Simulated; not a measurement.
# Si on Au(111): change of the work function, part 3 of 5

Wanted: Δφ(θ) for Si/Au(111), starting from the fcc site.

Plane-wave DFT, r2SCAN, built-in PAW (the session's first sound run).

So far, work function, upper face (eV): step 2 (the clean slab) 5.14; step 3 (17 atoms, coverage 0.25 ML, cell 2x2) 5.04.

### Step 4. Adsorbate added, k-mesh 6×6×1, coverage 0.5 ML

System of this step: Si/Au(111). The cell holds 18 atoms: 16 Au and 2 Si. Cell: a = 5.770 Å, b = 5.770 Å, c = 27.179 Å, α = 90.0°, β = 90.0°, γ = 60.0°. Vacuum lies along c.

Another coverage, to see how the dipoles act on each other as their distance changes.

The input, input.yaml:

```yaml
crystal:
  lattice:
    - [5.7699913344, 0.0, 0.0]
    - [2.8849956672, 4.9969590752, 0.0]
    - [0.0, 0.0, 27.1785518648]
  atoms:
    - { symbol: Au, position: [0.0, 0.0, 0.331143471] }
    - { symbol: Au, position: [0.1666666667, 0.1666666667, 0.4178143543] }
    - { symbol: Au, position: [0.3333333333, 0.3333333333, 0.5057298661] }
    - { symbol: Au, position: [0.0, 0.0, 0.5957134081] }
    - { symbol: Au, position: [0.0, 0.5, 0.331143471] }
    - { symbol: Au, position: [0.1666666667, 0.6666666667, 0.4178143543] }
    - { symbol: Au, position: [0.3333333333, 0.8333333333, 0.5057298661] }
    - { symbol: Au, position: [0.0, 0.5, 0.5957134081] }
    - { symbol: Au, position: [0.5, 0.0, 0.331143471] }
    - { symbol: Au, position: [0.6666666667, 0.1666666667, 0.4178143543] }
    - { symbol: Au, position: [0.8333333333, 0.3333333333, 0.5057298661] }
    - { symbol: Au, position: [0.5, 0.0, 0.5957134081] }
    - { symbol: Au, position: [0.5, 0.5, 0.331143471] }
    - { symbol: Au, position: [0.6666666667, 0.6666666667, 0.4178143543] }
    - { symbol: Au, position: [0.8333333333, 0.8333333333, 0.5057298661] }
    - { symbol: Au, position: [0.5, 0.5, 0.5957134081] }
    - { symbol: Si, position: [0.1666666667, 0.1666666667, 0.668856529] }
    - { symbol: Si, position: [0.6666666667, 0.1666666667, 0.668856529] }
kpoints:
  mp_grid: { grid: [6, 6, 1] }
hamiltonian:
  xc: r2scan
scf:
  occupations: { method: fermi_dirac, width: 0.1 }
  convergence: { dr2_threshold: 1.0e-08 }
efield:
  axis: 3
  dipole_correction: true
  ramp_position: 0.97
  ramp_width: 0.06
relax:
  f_tol: 0.02
  max_steps: 60
  constraints: [{ sites: [0, 1, 4, 5, 8, 9, 12, 13] }]
output:
  bader: true
  dos: { projected: true, e_range: [-8, 4] }
  write_potential: true
  write_density: true
  volumetric_format: npy
```

Launch:

```sh
$ dft run input.yaml --threads 4 --pin off --max-ram 12288MiB --backend cpu --events-out ev --progress --plain --runs-dir out
```

Numbers of over 12 decimals in the logs are rounded to 6 here.

Log:

```text
[...]
Crystal: 18 atoms, lattice volume = 783.623 Å³
Basis set: ecut = 500 eV, 19935 PW (Γ), exchange–correlation on 180×180×800 points (64 copies of the dense FFT grid, shifted against one another)
Bands: 188, of which v1, the nominal top of the filled ones, is band 156 counted from 1 (155 counted from 0)
Symmetry: 4 space group operations
[...]
k-points: 13 of 36 (time reversal used)
[...]
SCF iter   1: F=—  HF=-211889.785872 eV  |F-HF|=—  |Δ(HF+E_count)|=         —  Δρ=9.20e-3  dr2=2.33e0  dr2_τ=7.50e-2  ethr=1.77e-3  p=0.014 e·Å  D=3.20e-3 V/Å  ΔV_dip=-0.09 eV  dr2_dipole=9.48e-1  V_vac-E_F(+/−)=4.74/4.83 eV  ⟨swp⟩=7.2  Hψ=10008  notcnv=0  defer=182
[...]
SCF iter  10: F=-211889.686218 eV  HF=-211889.686218 eV  |F-HF|=6.08e-9  |Δ(HF+E_count)|=   3.46e-9  Δρ=6.12e-7  dr2=6.90e-9  dr2_τ=3.40e-10  ethr=3.21e-12  p=0.050 e·Å  D=1.14e-2 V/Å  ΔV_dip=-0.31 eV  dr2_dipole=6.77e-11  V_vac-E_F(+/−)=4.83/5.14 eV  ⟨swp⟩=18.9  Hψ=20874  notcnv=0
SCF 1 converged in 10 iterations: F = -211889.686218 eV  dr2 = 6.90e-9
[...]
relax step   1: F+E_penalty+E_count = -211889.68621783 eV  Δ(F+E_penalty+E_count) = +0.000e0 eV  max|allowed force component| = 7.612e-1 eV/Å  Δτ_max = 0.0000 Å  (10 SCF iters, accepted)
[...]
SCF iter  10: F=-211889.808197 eV  HF=-211889.808197 eV  |F-HF|=9.55e-9  |Δ(HF+E_count)|=   1.31e-8  Δρ=8.97e-7  dr2=8.37e-9  dr2_τ=6.42e-10  ethr=3.21e-12  p=0.034 e·Å  D=7.83e-3 V/Å  ΔV_dip=-0.21 eV  dr2_dipole=1.16e-13  V_vac-E_F(+/−)=4.94/5.15 eV  ⟨swp⟩=16.6  Hψ=20372  notcnv=0
SCF 2 converged in 10 iterations: F = -211889.808197 eV  dr2 = 8.37e-9
relax step   2: F+E_penalty+E_count = -211889.80819711 eV  Δ(F+E_penalty+E_count) = -1.220e-1 eV  max|allowed force component| = 8.194e-1 eV/Å  Δτ_max = 0.1488 Å  (10 SCF iters, accepted)
SCF iter   1: F=—  HF=-211888.890640 eV  |F-HF|=—  |Δ(HF+E_count)|=         —  Δρ=1.80e-3  dr2=6.62e-2  dr2_τ=2.22e0  ethr=1.60e-4  p=0.034 e·Å  D=7.83e-3 V/Å  ΔV_dip=-0.21 eV  dr2_dipole=8.62e-3  V_vac-E_F(+/−)=4.92/5.14 eV  ⟨swp⟩=4.9  Hψ=7179  notcnv=0  defer=230
[...]
SCF iter  10: F=-211889.878682 eV  HF=-211889.878682 eV  |F-HF|=4.66e-9  |Δ(HF+E_count)|=   7.63e-9  Δρ=4.28e-7  dr2=1.55e-9  dr2_τ=1.41e-10  ethr=3.21e-12  p=0.031 e·Å  D=7.12e-3 V/Å  ΔV_dip=-0.19 eV  dr2_dipole=6.40e-12  V_vac-E_F(+/−)=4.96/5.15 eV  ⟨swp⟩=16.6  Hψ=18790  notcnv=0
SCF 3 converged in 10 iterations: F = -211889.878682 eV  dr2 = 1.55e-9
relax step   3: F+E_penalty+E_count = -211889.87868177 eV  Δ(F+E_penalty+E_count) = -7.048e-2 eV  max|allowed force component| = 1.545e-1 eV/Å  Δτ_max = 0.0682 Å  (10 SCF iters, accepted)
[... from here on, the SCF cycles and remarks between the steps are left out ...]
relax step   4: F+E_penalty+E_count = -211889.88476316 eV  Δ(F+E_penalty+E_count) = -6.081e-3 eV  max|allowed force component| = 4.256e-2 eV/Å  Δτ_max = 0.0327 Å  (9 SCF iters, accepted)
relax step   5: F+E_penalty+E_count = -211889.89068789 eV  Δ(F+E_penalty+E_count) = -5.925e-3 eV  max|allowed force component| = 5.939e-2 eV/Å  Δτ_max = 0.0575 Å  (10 SCF iters, accepted)
relax step   6: F+E_penalty+E_count = -211889.89497976 eV  Δ(F+E_penalty+E_count) = -4.292e-3 eV  max|allowed force component| = 1.415e-1 eV/Å  Δτ_max = 0.1532 Å  (10 SCF iters, accepted)
relax step   7: F+E_penalty+E_count = -211889.90461779 eV  Δ(F+E_penalty+E_count) = -9.638e-3 eV  max|allowed force component| = 2.324e-2 eV/Å  Δτ_max = 0.0776 Å  (10 SCF iters, accepted)
relax step   8: F+E_penalty+E_count = -211889.91772316 eV  Δ(F+E_penalty+E_count) = -1.311e-2 eV  max|allowed force component| = 8.387e-2 eV/Å  Δτ_max = 0.1953 Å  (10 SCF iters, accepted)
relax step   9: F+E_penalty+E_count = -211889.96043782 eV  Δ(F+E_penalty+E_count) = -4.271e-2 eV  max|allowed force component| = 1.527e-1 eV/Å  Δτ_max = 0.1951 Å  (10 SCF iters, accepted)
relax step  10: F+E_penalty+E_count = -211890.02243713 eV  Δ(F+E_penalty+E_count) = -6.200e-2 eV  max|allowed force component| = 2.463e-1 eV/Å  Δτ_max = 0.2000 Å  (10 SCF iters, accepted)
relax step  11: F+E_penalty+E_count = -211890.11757569 eV  Δ(F+E_penalty+E_count) = -9.514e-2 eV  max|allowed force component| = 2.465e-1 eV/Å  Δτ_max = 0.1949 Å  (10 SCF iters, accepted)
relax step  12: F+E_penalty+E_count = -211890.17680478 eV  Δ(F+E_penalty+E_count) = -5.923e-2 eV  max|allowed force component| = 6.494e-2 eV/Å  Δτ_max = 0.2000 Å  (10 SCF iters, accepted)
SCF iter   1: F=—  HF=-211889.510908 eV  |F-HF|=—  |Δ(HF+E_count)|=         —  Δρ=1.70e-3  dr2=3.09e-2  dr2_τ=1.63e0  ethr=9.93e-5  p=0.031 e·Å  D=7.12e-3 V/Å  ΔV_dip=-0.19 eV  dr2_dipole=7.12e-3  V_vac-E_F(+/−)=5.00/5.19 eV  ⟨swp⟩=4.2  Hψ=6256  notcnv=0  defer=227
[...]
SCF iter   9: F=-211890.181522 eV  HF=-211890.181522 eV  |F-HF|=2.53e-9  |Δ(HF+E_count)|=   1.17e-8  Δρ=4.49e-7  dr2=3.14e-9  dr2_τ=1.98e-10  ethr=3.21e-12  p=0.035 e·Å  D=8.09e-3 V/Å  ΔV_dip=-0.22 eV  dr2_dipole=3.78e-12  V_vac-E_F(+/−)=4.98/5.20 eV  ⟨swp⟩=16.2  Hψ=18930  notcnv=0
SCF 13 converged in 9 iterations: F = -211890.181522 eV  dr2 = 3.14e-9
relax step  13: F+E_penalty+E_count = -211890.18152165 eV  Δ(F+E_penalty+E_count) = -4.717e-3 eV  max|allowed force component| = 7.339e-3 eV/Å  Δτ_max = 0.0576 Å  (9 SCF iters, accepted)
[...]
SCF iter   6: F=-211890.181522 eV  HF=-211890.181522 eV  |F-HF|=2.74e-9  |Δ(HF+E_count)|=  4.37e-10  Δρ=1.58e-7  dr2=2.89e-9  dr2_τ=2.02e-11  ethr=1.00e-12  p=0.035 e·Å  D=8.10e-3 V/Å  ΔV_dip=-0.22 eV  dr2_dipole=5.54e-11  V_vac-E_F(+/−)=4.98/5.20 eV  ⟨swp⟩=8.1  Hψ=15894  notcnv=0
SCF 14 converged in 6 iterations: F = -211890.181522 eV  dr2 = 2.89e-9
[...]
SCF converged after 6 iterations
[...]
Free energy (F): -211890.181522 eV
[...]
Internal energy: -211889.957828 eV  (E = F + TS)
E sigma→0 (E₀):  -211890.069675 eV
Entropy (-TS):   -0.223693 eV (-12.427 meV/atom)
Fermi energy:    4.371767 eV
Dipole field:    D = 0.008101 V/Å  (p = 0.035082 e·Å, saw-weighted, corrected)
Work function:   Φ+ = 4.9789 eV   Φ− = 5.1991 eV
[...]
--- Forces (eV/Å), atoms counted from 1 ---
  atom   1  Au     0.00000000    -0.03202503    -0.35092139
  atom   2  Au     0.00000000     0.01714843     0.41821478
  atom   3  Au     0.00000000    -0.00169904    -0.00012348
  atom   4  Au    -0.00000000    -0.00546337     0.00282386
  atom   5  Au     0.00000000     0.03505938    -0.33844787
  atom   6  Au     0.00000000    -0.02798736     0.26400682
  atom   7  Au     0.00000000     0.00321236     0.00023072
  atom   8  Au    -0.00000000     0.00440966     0.00164483
  atom   9  Au     0.00000000    -0.03202503    -0.35092139
  atom  10  Au     0.00000000     0.01714843     0.41821478
  atom  11  Au     0.00000000    -0.00169904    -0.00012348
  atom  12  Au    -0.00000000    -0.00546337     0.00282386
  atom  13  Au     0.00000000     0.03505938    -0.33844787
  atom  14  Au     0.00000000    -0.02798736     0.26400682
  atom  15  Au     0.00000000     0.00321236     0.00023072
  atom  16  Au    -0.00000000     0.00440966     0.00164483
  atom  17  Si    -0.00000000     0.00734693     0.00257064
  atom  18  Si    -0.00000000     0.00734693     0.00257064
  max |Σ_I F_I| component: 3.92e-6 eV/Å
--- Band table (eV; the first three rows and the last of 13) ---
  k-point 0: bands = [... 152 lower, 3.9057, 4.3347, 4.3809, 4.5825, 4.5863, 5.0578, 5.3174, 5.3944, ... 28 higher]
  k-point 1: bands = [... 152 lower, 3.3212, 3.8516, 4.3483, 4.4654, 4.5664, 4.9345, 5.1461, 5.2176, ... 28 higher]
  k-point 2: bands = [... 152 lower, 3.1101, 3.7975, 4.3687, 4.3893, 4.7421, 5.0425, 5.0480, 5.5582, ... 28 higher]
  k-point 12: bands = [... 152 lower, 2.9955, 3.4919, 3.7177, 3.9850, 4.3076, 4.9126, 5.7707, 5.8771, ... 28 higher]
--- Relaxed structure (13 steps of the walk, 13 accepted, 0 SCFs on fresh bases) ---
  F+E_penalty+E_count = -211890.18152165 eV   max|allowed force component| = 7.339e-3 eV/Å
  atoms:
    - { symbol: Au, position: [-4.240435163588617e-18, 0.0, 0.331143471] }
    - { symbol: Au, position: [0.166667, 0.1666666667, 0.4178143543] }
    - { symbol: Au, position: [0.336317, 0.327365, 0.507993] }
    - { symbol: Au, position: [0.044622, -0.089244, 0.643629] }
    - { symbol: Au, position: [0.0, 0.5, 0.331143471] }
    - { symbol: Au, position: [0.166667, 0.6666666667, 0.4178143543] }
    - { symbol: Au, position: [0.331933, 0.836134, 0.506871] }
    - { symbol: Au, position: [-0.00739832, 0.514797, 0.591960] }
    - { symbol: Au, position: [0.5, 0.0, 0.331143471] }
    - { symbol: Au, position: [0.666667, 0.1666666667, 0.4178143543] }
    - { symbol: Au, position: [0.836317, 0.327365, 0.507993] }
    - { symbol: Au, position: [0.544622, -0.089244, 0.643629] }
    - { symbol: Au, position: [0.5, 0.5, 0.331143471] }
    - { symbol: Au, position: [0.666667, 0.6666666667, 0.4178143543] }
    - { symbol: Au, position: [0.831933, 0.836134, 0.506871] }
    - { symbol: Au, position: [0.492602, 0.514797, 0.591960] }
    - { symbol: Si, position: [0.109666, 0.280667, 0.669856] }
    - { symbol: Si, position: [0.609666, 0.280667, 0.669856] }
--- Bader charges: 18 sites ---
  site symbol  charge [e]  shift [e]
     0     Au     -0.0291     0.0000
     1     Au      0.0326     0.0000
     2     Au     -0.0224     0.0000
     3     Au     -0.4587     0.0055
     4     Au     -0.0280     0.0000
     5     Au      0.0345     0.0000
     6     Au     -0.0305     0.0000
     7     Au     -0.3104     0.0035
     8     Au     -0.0291     0.0000
     9     Au      0.0326     0.0000
    10     Au     -0.0224     0.0000
    11     Au     -0.4587     0.0055
    12     Au     -0.0280     0.0000
    13     Au      0.0345     0.0000
    14     Au     -0.0305     0.0000
    15     Au     -0.3104     0.0035
    16     Si      0.8120     0.0090
    17     Si      0.8120     0.0090
  estimated error of the sums over rays = 3.2e-4 e
```

Wall time 31 min (4 threads of Arm Neoverse V1, shared host); peak memory 6.6 GiB; 2 h of CPU time.

Step by step:

```
step  energy less that of the first step (eV)  largest force component (eV/Å)
   1                                   0.0000                          0.7612
   2                                  -0.1220                          0.8195
   3                                  -0.1925                          0.1545
   4                                  -0.1985                          0.0426
   5                                  -0.2045                          0.0594
   6                                  -0.2088                          0.1415
   7                                  -0.2184                          0.0232
   8                                  -0.2315                          0.0839
   9                                  -0.2742                          0.1527
  10                                  -0.3362                          0.2463
  11                                  -0.4314                          0.2465
  12                                  -0.4906                          0.0649
  13                                  -0.4953                          0.0073
```

Forces are held to the 4 operations that the run works with; a distortion that breaks them can't arise in this run.

The atoms that moved most (Å):

| atom | dx | dy | dz | length |
| --- | --- | --- | --- | --- |
| Au4 | 0.000 | -0.446 | 1.302 | 1.377 |
| Au12 | 0.000 | -0.446 | 1.302 | 1.377 |
| Si18 | 0.000 | 0.570 | 0.027 | 0.570 |
| Si17 | 0.000 | 0.570 | 0.027 | 0.570 |
| Au16 | 0.000 | 0.074 | -0.102 | 0.126 |
| Au8 | 0.000 | 0.074 | -0.102 | 0.126 |
| Au3 | 0.000 | -0.030 | 0.062 | 0.068 |
| Au11 | 0.000 | -0.030 | 0.062 | 0.068 |

The relaxed structure:

```xyz
18
Lattice="5.7700 0.0000 0.0000 2.8850 4.9970 0.0000 0.0000 0.0000 27.1786" Properties=species:S:1:pos:R:3
Au    0.0000    0.0000    9.0000
Au    1.4425    0.8328   11.3556
Au    2.8850    1.6358   13.8065
Au    0.0000   -0.4459   17.4929
Au    1.4425    2.4985    9.0000
Au    2.8850    3.3313   11.3556
Au    4.3275    4.1781   13.7760
Au    1.4425    2.5724   16.0886
Au    2.8850    0.0000    9.0000
Au    4.3275    0.8328   11.3556
Au    5.7700    1.6358   13.8065
Au    2.8850   -0.4459   17.4929
Au    4.3275    2.4985    9.0000
Au    5.7700    3.3313   11.3556
Au    7.2125    4.1781   13.7760
Au    4.3275    2.5724   16.0886
Si    1.4425    1.4025   18.2057
Si    4.3275    1.4025   18.2057
```

Numbers from this step:

```
energy at zero smearing        : -211890.0697 eV
work function, upper face      : 4.979 eV
work function, lower face      : 5.199 eV
dipole along the normal        : 0.03508 e·Å
step between the vacuum levels : -0.2202 eV
```

The density of states has structure finer than the step of the table below, so its rows give means over 0.25 eV, whole bins alone (the curve runs from -8 to 1.98 eV). Peaks (eV: height): -5.020: 48.6, -4.840: 71.4, -4.450: 54.4, -4.330: 53.0, -4.240: 49.9, -4.060: 58.3, -3.460: 50.8.

Table of density of states by energy, zero at the Fermi level; means over each step:

energy (eV), density of states (states/eV a cell) and a bar:
```
    -7.75        2.6 
    -7.50        3.5 #
    -7.25        5.9 ##
    -7.00       11.3 ######
    -6.75       19.6 ############
    -6.50       23.8 ################
    -6.25       34.8 ########################
    -6.00       23.4 ###############
    -5.75       25.9 #################
    -5.50       28.0 ###################
    -5.25       32.8 ######################
    -5.00       38.2 ##########################
    -4.75       38.2 ##########################
    -4.50       42.4 #############################
    -4.25       43.4 ##############################
    -4.00       35.6 ########################
    -3.75       36.0 #########################
    -3.50       40.2 ############################
    -3.25       39.6 ###########################
    -3.00       28.5 ###################
    -2.75       29.6 ####################
    -2.50       30.8 #####################
    -2.25       34.9 ########################
    -2.00       19.7 #############
    -1.75        7.6 ####
    -1.50        8.0 ####
    -1.25        6.0 ##
    -1.00        5.2 ##
    -0.75        7.0 ###
    -0.50        6.1 ###
    -0.25        5.1 ##
     0.00        8.4 ####
     0.25        3.0 
     0.50        4.6 #
     0.75        6.2 ###
     1.00        6.5 ###
     1.25        5.4 ##
     1.50        7.9 ####
     1.75        5.3 ##
```

Projected DOS per atom over height of the atomic layer and energy from the Fermi level. Layers: Au4 Au4 Au4 Au2 Au2 Si2 from below.

Ten even steps from '_' (0.06 states/eV) to '@' (3.86 states/eV), each cell a mean:
```
__________..
__________..
__________..
____________
__________..
__________::
__________..
__________..
::::....____
##**++..____
++++==::..__
##==##++**__
++--++**@@__
##==++++%%__
**++**++**__
==********__
::--==##++__
--==--++--__
--**--==--__
..--::::..__
__..________
____________
```
Columns: height of the atomic layer (Å) from 9 to 18.2 (not evenly spaced); rows upwards: energy from the Fermi level (eV) from -7.96 to 1.95.

The relaxation took 13 steps and lowered the energy by 0.50 eV; the largest force on the free atoms ends at 0.0073 eV/Å.

The covered face has 4.98 eV, -0.16 eV against the clean one; the bare back face has moved by +0.10 eV, a measure of how thin the slab is.

[end of part 3 of 5]

[Logs are printed without paths, hosts, clocks, repeated set-up lines and the standing remarks that a program may print on its own settings, such as how far it seeks lower states.]

[Hosts, paths, dates, database ids (printed as entryN), source tags and the programs' standing remarks are cut or masked in the printed files.]

[Maps of the electrostatic potential energy from the program leave out the sawtooth potential of an applied field or a dipole correction, so their vacuum need not be flat; planar profiles and work functions include it.]

[The density of states shown here was stored with 400 of the rows of the run's finer table, so its peaks can read low, often by over a quarter, or be missed, and its means over a window can be off by a tenth or more.]
